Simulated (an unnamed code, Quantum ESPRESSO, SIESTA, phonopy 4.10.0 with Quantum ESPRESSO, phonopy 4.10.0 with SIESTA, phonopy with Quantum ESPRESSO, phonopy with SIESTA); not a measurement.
**Ba3Zn (Fm-3m): modes at Γ in several programs**

Is this structure of Ba3Zn (Fm-3m) stable at the zone centre, and do the programs agree?

Program: Quantum ESPRESSO 7.5. Level of theory: DFT PBE, plane waves, GBRV ultrasoft pseudopotentials (first level). Results are calculated unless marked as measured.

Most raw output is cut from this account.

The structure was built from a prototype and need not be the compound's stable phase.

### Step 1. The starting structure

It takes space group Fm-3m (No. 225, cubic). Conventional cell: a = 9.218 Å, b = 9.218 Å, c = 9.218 Å, α = 90.00°, β = 90.00°, γ = 90.00°. Zn has 8 Ba at 3.99 Å nearest. Nearest to Ba lie 8 Ba at 3.99 Å. Nearest to Ba lie 4 Zn at 3.99 Å and 4 Ba at 3.99 Å. Farther neighbours are not listed.

### Step 2. A first look

A cheap run with smearing and empty bands tells whether the crystal has a gap, which sets the smearing width and the k meshes later on.

This step: DFT PBE, scalar-relativistic, plane waves, PAW; PAW set soft_1 (unnamed code).

input.yaml reads:

```yaml
crystal:
  lattice:
    - [-4.60918141, 0.0, 4.60918141]
    - [0.0, 4.60918141, 4.60918141]
    - [-4.60918141, 4.60918141, 0.0]
  atoms:
    - { symbol: Zn, position: [0.0, 0.0, 0.0] }
    - { symbol: Ba, position: [0.5, 0.5, 0.5] }
    - { symbol: Ba, position: [0.75, 0.75, 0.75] }
    - { symbol: Ba, position: [0.25, 0.25, 0.25] }
kpoints:
  mp_grid: { grid: [4, 4, 4] }
hamiltonian:
  xc: pbe
  pseudopotentials: { kind: paw, paw: { folder: soft_1 } }
scf:
  occupations: { method: gaussian, width: 0.1 }
output:
  forces: true
  stress: true
  eigenvalues: true
```

Command:

```console
$ dft run input.yaml --threads 4 --pin off --max-ram 9216MiB --backend cpu --events-out ev --progress --plain --runs-dir out
```

Run time: 0.95 s. Hardware: 4 threads of Arm Neoverse V2, shared host; peak memory 0.5 GiB.

Worked out from the results:

| Item | Value |
| --- | --- |
| pressure | -0.9435 GPa |
| volume per atom | 48.96 Å³ |
| gap on the k-mesh | 0 eV |

No gap opens on this mesh, so smearing is kept; the start stands at -0.94 GPa.

### Step 3. The level's own cell, Quantum ESPRESSO PBE

A level has its own equilibrium cell, which is sought here; levels that aren't relaxed below take the first one's cell. Plane waves with GBRV ultrasoft potentials: the basis doesn't move with the atoms and converges with the cutoff.

This step: DFT PBE, plane waves, GBRV ultrasoft pseudopotentials (Quantum ESPRESSO 7.5).

relax.py reads:

```python
import os
import numpy as np
from ase.io import read, write
from ase.calculators.espresso import Espresso, EspressoProfile
from ase.constraints import FixSymmetry
from ase.optimize import BFGS
from ase.filters import FrechetCellFilter

def calculator(label):
    return Espresso(profile=EspressoProfile(command='mpirun -n 4 pw.x -nk 4', pseudo_dir=os.path.abspath('pseudo')), directory=label,
                    pseudopotentials={'Zn': 'Zn.upf', 'Ba': 'Ba.upf'}, kpts=(8, 8, 8),
                    input_data=dict(ecutwfc=61.0, ecutrho=366.0, occupations='smearing', smearing='fd', degauss=0.00735, conv_thr=1e-10,
                                    mixing_beta=0.7, electron_maxstep=200, tprnfor=True, tstress=True, disk_io='none'))

atoms = read('POSCAR')
atoms.set_constraint(FixSymmetry(atoms, symprec=1e-3))
atoms.calc = calculator('relax')
opt = BFGS(FrechetCellFilter(atoms), trajectory='relax.traj')
if not opt.run(fmax=0.002, steps=80):
    raise RuntimeError('relaxation not converged')
print('cell', atoms.cell.cellpar().round(4), 'volume per atom', round(atoms.get_volume() / len(atoms), 4))
```

POSCAR reads:

```
Zn Ba
 1.0000000000000000
    -4.6091814099999997    0.0000000000000000    4.6091814099999997
     0.0000000000000000    4.6091814099999997    4.6091814099999997
    -4.6091814099999997    4.6091814099999997    0.0000000000000000
 Zn  Ba 
   1   3
Direct
 -0.0000000000000000  0.0000000000000000 -0.0000000000000000
  0.5000000000000000  0.5000000000000000  0.5000000000000000
  0.7500000000000000  0.7500000000000000  0.7500000000000000
  0.2500000000000000  0.2500000000000000  0.2500000000000000
```

Command:

```console
$ python relax.py
```

Relaxation path:

```tsv
step	energy less that of the first step (eV)	volume (Å³)
1	0.0000	195.84
2	-0.0024	195.33
3	-0.0552	173.97
4	-0.0551	173.80
5	-0.0551	173.89
```

```tsv
conventional cell, symmetrised	before	after	change
a (Å)	9.218	8.860	-3.9 %
b (Å)	9.218	8.860	-3.9 %
c (Å)	9.218	8.860	-3.9 %
volume (Å³/atom)	48.96	43.47	-11.2 %
```

The relaxed structure:

```cif
data_structure
_symmetry_space_group_name_H-M 'P 1'
_symmetry_Int_Tables_number 1
_cell_length_a 6.2651
_cell_length_b 6.2651
_cell_length_c 6.2651
_cell_angle_alpha 60.000
_cell_angle_beta 60.000
_cell_angle_gamma 60.000
_cell_volume 173.89
loop_
_atom_site_label
_atom_site_type_symbol
_atom_site_fract_x
_atom_site_fract_y
_atom_site_fract_z
_atom_site_occupancy
Zn1 Zn 0.00000 0.00000 0.00000 1
Ba2 Ba 0.50000 0.50000 0.50000 1
Ba3 Ba 0.75000 0.75000 0.75000 1
Ba4 Ba 0.25000 0.25000 0.25000 1
```

Numbers from this step:

```
volume per atom : 43.47 Å³
```

The cutoff is raised for this step, since the stress converges more slowly than the forces and a low one would shrink the cell.

### Step 4. Displaced cells, Quantum ESPRESSO PBE (own cell)

At the zone centre all cells move alike, so single atoms of the unit cell are moved, by 0.02 Å along the few directions that symmetry leaves unlike.

forces.py reads:

```python
import os
import numpy as np
from ase.io import read, write
from ase.calculators.espresso import Espresso, EspressoProfile
from glob import glob

def calculator(label):
    return Espresso(profile=EspressoProfile(command='mpirun -n 4 pw.x -nk 4', pseudo_dir=os.path.abspath('pseudo')), directory=label,
                    pseudopotentials={'Zn': 'Zn.upf', 'Ba': 'Ba.upf'}, kpts=(8, 8, 8),
                    input_data=dict(ecutwfc=45.0, ecutrho=270.0, occupations='smearing', smearing='fd', degauss=0.00735, conv_thr=1e-10,
                                    mixing_beta=0.7, electron_maxstep=200, tprnfor=True, tstress=False, disk_io='none'))

forces = []
for name in sorted(glob('POSCAR-*')):
    atoms = read(name, format='vasp')
    atoms.calc = calculator(name.replace('POSCAR', 'disp'))
    forces.append(atoms.get_forces())
    print(name, 'energy', round(atoms.get_potential_energy(), 6), 'eV  largest force', round(float(abs(forces[-1]).max()), 5), 'eV/A', flush=True)
np.save('forces.npy', np.array(forces))
```

POSCAR reads:

```
Zn Ba
 1.0000000000000000
    -4.4300888000000018    0.0000000000000000    4.4300888000000027
     0.0000000000000000    4.4300888000000018    4.4300888000000027
    -4.4300888000000018    4.4300888000000018    0.0000000000000000
 Zn  Ba 
   1   3
Direct
  0.0000000000000000  0.0000000000000000 -0.0000000000000000
  0.5000000000000000  0.5000000000000000  0.5000000000000000
  0.7500000000000000  0.7500000000000000  0.7500000000000000
  0.2500000000000000  0.2500000000000000  0.2500000000000000
```

displace.py reads:

```python
import phonopy
from phonopy.interface.calculator import read_crystal_structure, write_supercells_with_displacements

cell, info = read_crystal_structure('POSCAR', interface_mode='vasp')
ph = phonopy.Phonopy(cell, supercell_matrix=[1, 1, 1], primitive_matrix='P')
ph.generate_displacements(distance=0.02)
write_supercells_with_displacements('vasp', ph.supercell, ph.supercells_with_displacements)
ph.save('phonopy_disp.yaml')
print(len(ph.supercells_with_displacements), 'displaced supercells of', len(ph.supercell), 'atoms')
```

Command:

```console
$ python displace.py
$ python forces.py
```

The largest force components lie between 0.0039 and 0.023 eV/Å; forces this small want a tight SCF. The forces are taken at 45 Ry, well under the cutoff of the relaxation, so they carry a larger basis error.

### Step 5. Force constants by phonopy, Quantum ESPRESSO PBE (own cell)

Forces over shifts give the constants, symmetry fills in the rest, and the drift of the forces is removed so that the acoustic modes vanish at Γ.

phonons.py reads:

```python
import numpy as np
import phonopy

ph = phonopy.load('phonopy_disp.yaml', produce_fc=False, is_nac=False)
f = np.load('forces.npy')
ph.forces = f - f.mean(axis=1, keepdims=True)
ph.produce_force_constants()
ph.symmetrize_force_constants()
ph.run_qpoints([[0, 0, 0]])
print('THz', np.round(ph.qpoints.frequencies[0], 3))
ph.set_irreps([0, 0, 0], degeneracy_tolerance=0.05)
ph.show_irreps()
```

Command:

```console
$ python phonons.py
```

Worked out from the results:

| Item | Value |
| --- | --- |
| highest optical zone-centre mode (no LO-TO term) | 69.07 cm⁻¹ |
| lowest optical zone-centre mode | 22.14 cm⁻¹ |

No LO-TO term; unit eigenvectors of the mass-weighted matrix. The modes at Γ (shares of kinetic energy by element, %):

```tsv
mode	frequency (cm⁻¹)	symmetry	Zn %	Ba %
1	0.0	T1u	14	86
2	0.0	T1u	14	86
3	0.0	T1u	14	86
4	22.1	T1u	78	22
5	22.1	T1u	78	22
6	22.1	T1u	78	22
7	67.4	T2g	0	100
8	67.4	T2g	0	100
9	67.4	T2g	0	100
10	69.1	T1u	9	91
11	69.1	T1u	9	91
12	69.1	T1u	9	91
```

Displacements in mode 4 (22.1 cm⁻¹), the largest set to 1:
```
Zn1 -0.06  0.08  1.00
Ba2  0.02 -0.03 -0.36
Ba3  0.00  0.00 -0.06
Ba4  0.00  0.00 -0.06
```

Displacements in mode 9 (67.4 cm⁻¹), the largest set to 1:
```
Zn1  0.00  0.00  0.00
Ba2  0.00  0.00  0.00
Ba3 -0.07  0.21  1.00
Ba4  0.07 -0.21 -1.00
```

The lowest optical mode at Γ lies at 22 cm⁻¹.

### Step 6. Relaxing the cell, SIESTA PBE DZP

A level has its own equilibrium cell, which is sought here; levels that aren't relaxed below take the first one's cell. Strictly confined atomic orbitals (DZP) keep the basis small; forces then carry an error of the basis and a ripple from the real-space grid.

This step: DFT PBE, numerical atomic orbitals (DZP), PseudoDojo norm-conserving pseudopotentials converted to PSML (SIESTA 5.4.2).

relax.py reads:

```python
import os
import numpy as np
from ase.io import read, write
from ase.units import Rydberg
from ase.calculators.siesta import Siesta
from ase.calculators.siesta.parameters import Species
from ase.constraints import FixSymmetry
from ase.optimize import BFGS
from ase.filters import FrechetCellFilter

def calculator(label):
    return Siesta(label='siesta', directory=label, command='mpirun -n 4 siesta < PREFIX.fdf > PREFIX.out', xc='PBE', basis_set='DZP',
                  energy_shift=0.002 * Rydberg, mesh_cutoff=800 * Rydberg, spin='non-polarized', pseudo_path=os.path.abspath('pseudo'), symlink_pseudos=True,
                  species=[Species(symbol=e, basis_set='DZP', pseudopotential=e + '.psml') for e in ['Zn', 'Ba']],
                  fdf_arguments={'kgrid.MonkhorstPack': ['8 0 0 0.0', '0 8 0 0.0', '0 0 8 0.0'], 'SCF.DM.Tolerance': 1e-6, 'MaxSCFIterations': 200, 'SCF.MustConverge': True,
                                 'ElectronicTemperature': '0.1 eV', 'SCF.Mixer.Weight': 0.2, 'SCF.Mixer.History': 8, 'Diag.ParallelOverK': True,
                                 'Grid.CellSampling': ['0.5 0.5 0.0', '0.5 0.0 0.5', '0.0 0.5 0.5']})

atoms = read('POSCAR')
atoms.set_constraint(FixSymmetry(atoms, symprec=1e-3))
atoms.calc = calculator('relax')
opt = BFGS(FrechetCellFilter(atoms), trajectory='relax.traj')
if not opt.run(fmax=0.002, steps=80):
    raise RuntimeError('relaxation not converged')
print('cell', atoms.cell.cellpar().round(4), 'volume per atom', round(atoms.get_volume() / len(atoms), 4))
```

POSCAR is that of step 4.

Command:

```console
$ python relax.py
```

Step by step:

```tsv
step	energy less that of the first step (eV)	volume (Å³)
1	0.0000	173.89
2	-0.2713	178.70
3	-1.5298	207.62
4	-2.3996	241.22
5	-2.8724	280.26
6	-2.9627	308.06
7	-2.9645	312.41
8	-2.9645	313.33
```

```tsv
cell as run	before	after	change
a (Å)	6.265	7.624	+21.7 %
b (Å)	6.265	7.624	+21.7 %
c (Å)	6.265	7.624	+21.7 %
volume (Å³/atom)	43.47	78.33	+80.2 %
```

The relaxed structure:

```xyz
4
Lattice="-5.3909 0.0000 5.3909 0.0000 5.3909 5.3909 -5.3909 5.3909 0.0000" Properties=species:S:1:pos:R:3 pbc="T T T"
Zn    0.0000    0.0000    0.0000
Ba   -5.3909    5.3909    5.3909
Ba   -8.0863    8.0863    8.0863
Ba   -2.6954    2.6954    2.6954
```

Worked out from the results:

```
volume per atom : 78.33 Å³
```

Its volume is 80.2 % above that of the first level, more than one functional should allow: the basis or the potentials of one of the two are at fault. A change of this size points to a fault of basis or potential, or to a structure that doesn't hold at this level, so this level is not taken further.

### Step 7. Forces on displaced atoms, SIESTA PBE TZP

Strictly confined atomic orbitals (TZP) keep the basis small; forces then carry an error of the basis and a ripple from the real-space grid.

This step: DFT PBE, numerical atomic orbitals (TZP), PseudoDojo norm-conserving pseudopotentials converted to PSML (SIESTA 5.4.2).

forces.py reads:

```python
import os
import numpy as np
from ase.io import read, write
from ase.units import Rydberg
from ase.calculators.siesta import Siesta
from ase.calculators.siesta.parameters import Species
from glob import glob

def calculator(label):
    return Siesta(label='siesta', directory=label, command='mpirun -n 4 siesta < PREFIX.fdf > PREFIX.out', xc='PBE', basis_set='TZP',
                  energy_shift=0.02 * Rydberg, mesh_cutoff=800 * Rydberg, spin='non-polarized', pseudo_path=os.path.abspath('pseudo'), symlink_pseudos=True,
                  species=[Species(symbol=e, basis_set='TZP', pseudopotential=e + '.psml') for e in ['Zn', 'Ba']],
                  fdf_arguments={'kgrid.MonkhorstPack': ['8 0 0 0.0', '0 8 0 0.0', '0 0 8 0.0'], 'SCF.DM.Tolerance': 1e-6, 'MaxSCFIterations': 200, 'SCF.MustConverge': True,
                                 'ElectronicTemperature': '0.1 eV', 'SCF.Mixer.Weight': 0.2, 'SCF.Mixer.History': 8, 'Diag.ParallelOverK': True,
                                 'Grid.CellSampling': ['0.5 0.5 0.0', '0.5 0.0 0.5', '0.0 0.5 0.5']})

forces = []
for name in sorted(glob('POSCAR-*')):
    atoms = read(name, format='vasp')
    atoms.calc = calculator(name.replace('POSCAR', 'disp'))
    forces.append(atoms.get_forces())
    print(name, 'energy', round(atoms.get_potential_energy(), 6), 'eV  largest force', round(float(abs(forces[-1]).max()), 5), 'eV/A', flush=True)
np.save('forces.npy', np.array(forces))
```

POSCAR is that of step 6.

displace.py is that of step 4.

Command:

```console
$ python displace.py
$ python forces.py
```

Worked out from the results:

| Property | Result |
| --- | --- |
| net force left over, by displaced cell | 0.00214, 1.20e-4, 7.90e-4 eV/Å |

The largest force components lie between 0.030 and 0.10 eV/Å.

### Step 8. From forces to phonons, SIESTA PBE TZP

phonons.py is that of step 5.

Command:

```console
$ python phonons.py
```

Numbers from this step:

```yaml
highest_optical_zone_centre_mode_no_lo_to_term: 147.9 cm⁻¹
lowest_optical_zone_centre_mode: 96.51 cm⁻¹
```

No LO-TO term; unit eigenvectors of the mass-weighted matrix. The modes at Γ (shares of kinetic energy by element, %):

```tsv
mode	frequency (cm⁻¹)	symmetry	Zn %	Ba %
1	0.0	T1u	14	86
2	0.0	T1u	14	86
3	0.0	T1u	14	86
4	96.5	T1u	79	21
5	96.5	T1u	79	21
6	96.5	T1u	79	21
7	137.9	T2g	0	100
8	137.9	T2g	0	100
9	137.9	T2g	0	100
10	147.9	T1u	7	93
11	147.9	T1u	7	93
12	147.9	T1u	7	93
```

Displacements in mode 4 (96.5 cm⁻¹), the largest set to 1:
```
Zn1 -0.28 -0.34  1.00
Ba2  0.10  0.12 -0.34
Ba3  0.02  0.02 -0.07
Ba4  0.02  0.02 -0.07
```

Displacements in mode 12 (147.9 cm⁻¹), the largest set to 1:
```
Zn1  0.02  0.27  0.54
Ba2  0.03  0.50  1.00
Ba3 -0.02 -0.31 -0.63
Ba4 -0.02 -0.31 -0.63
```

The highest optical mode goes from 69 cm⁻¹ in the first level to 148 cm⁻¹ in the same cell.

### Step 9. The two compared: Quantum ESPRESSO PBE GBRV ultrasoft 45 (own cell) and SIESTA PBE TZP

Both runs label their modes, so like is set beside like.

The SIESTA run has an energy shift of 0.02 Ry.

Numbers from this step:

* root-mean-square difference: 74.64 cm⁻¹
* largest difference: 78.8 cm⁻¹

Optical modes, paired by symmetry label. Frequencies side by side, by row:

```tsv
q (reciprocal lattice)	mode	Quantum ESPRESSO PBE GBRV ultrasoft 45 (own cell) (cm⁻¹)	SIESTA PBE TZP (cm⁻¹)
0 0 0	4	22.14	96.51
0 0 0	5	22.14	96.51
0 0 0	6	22.14	96.51
0 0 0	7	67.36	137.9
0 0 0	8	67.36	137.9
0 0 0	9	67.36	137.9
0 0 0	10	69.07	147.9
0 0 0	11	69.07	147.9
0 0 0	12	69.07	147.9
```

The largest difference on the solved modes is 78.8 cm⁻¹, 114 % of the first level's highest frequency, on a mode that goes from 69 to 148 cm⁻¹. With one functional a miss of this size is no scatter between programs: it points to the atomic-orbital basis or the pseudopotentials of the second run.

### Step 10. The ladder

Results are set side by side.

Optical modes at the zone centre, no LO-TO term. Levels:

```tsv
level	volume (Å³/atom)	highest (cm⁻¹)	median (cm⁻¹)	lowest optical (cm⁻¹)	imaginary modes
Quantum ESPRESSO PBE GBRV ultrasoft 45 (own cell)	43.47	69.1	67.4	22.1	0
SIESTA PBE TZP	43.47	147.9	137.9	96.5	0
```

The highest mode spans 69.1 to 147.9 cm⁻¹ over the rows.

### Step 11. What came out

```json
{
  "space group after relaxation": "Fm-3m",
  "highest and lowest optical mode, Quantum ESPRESSO PBE GBRV ultrasoft 45 (own cell)": "69 and 22 cm⁻¹",
  "highest and lowest optical mode, SIESTA PBE TZP": "148 and 96 cm⁻¹",
  "highest optical zone-centre mode (no LO-TO term) (first level)": "69.1 cm⁻¹"
}
```

**Reading.** With Quantum ESPRESSO PBE the optical modes of Ba3Zn at the zone centre run from 22 to 69 cm⁻¹, so it is stable at Γ. In the first level's cell, SIESTA PBE TZP misses Quantum ESPRESSO PBE GBRV ultrasoft 45 by 108 % of its highest frequency (root mean square). No phonons were obtained from SIESTA PBE DZP. No row of the table has an imaginary mode at the zone centre; other wavevectors were not solved. These are harmonic frequencies at zero temperature: anharmonic shifts and linewidths and thermal expansion are left out. Spin-orbit coupling is left out, which can matter for the heavy elements here. In a metal the frequencies hang on the k mesh and the smearing, most of all near Kohn anomalies. The structure is a hypothetical one, built on a prototype. The electrons are smeared by 0.1 eV in the forces, which acts like an electron temperature; in a metal or semimetal, modes can move by several per cent with it and with the k mesh.

[Host names and launcher messages were left out of these logs when they were recorded.]

[Logs are printed without paths, hosts, clocks, repeated set-up lines and the standing remarks that a program may print on its own settings, such as how far it seeks lower states.]

[Hosts, paths, dates, database ids (printed as entryN), source tags and the programs' standing remarks are cut or masked in the printed files.]
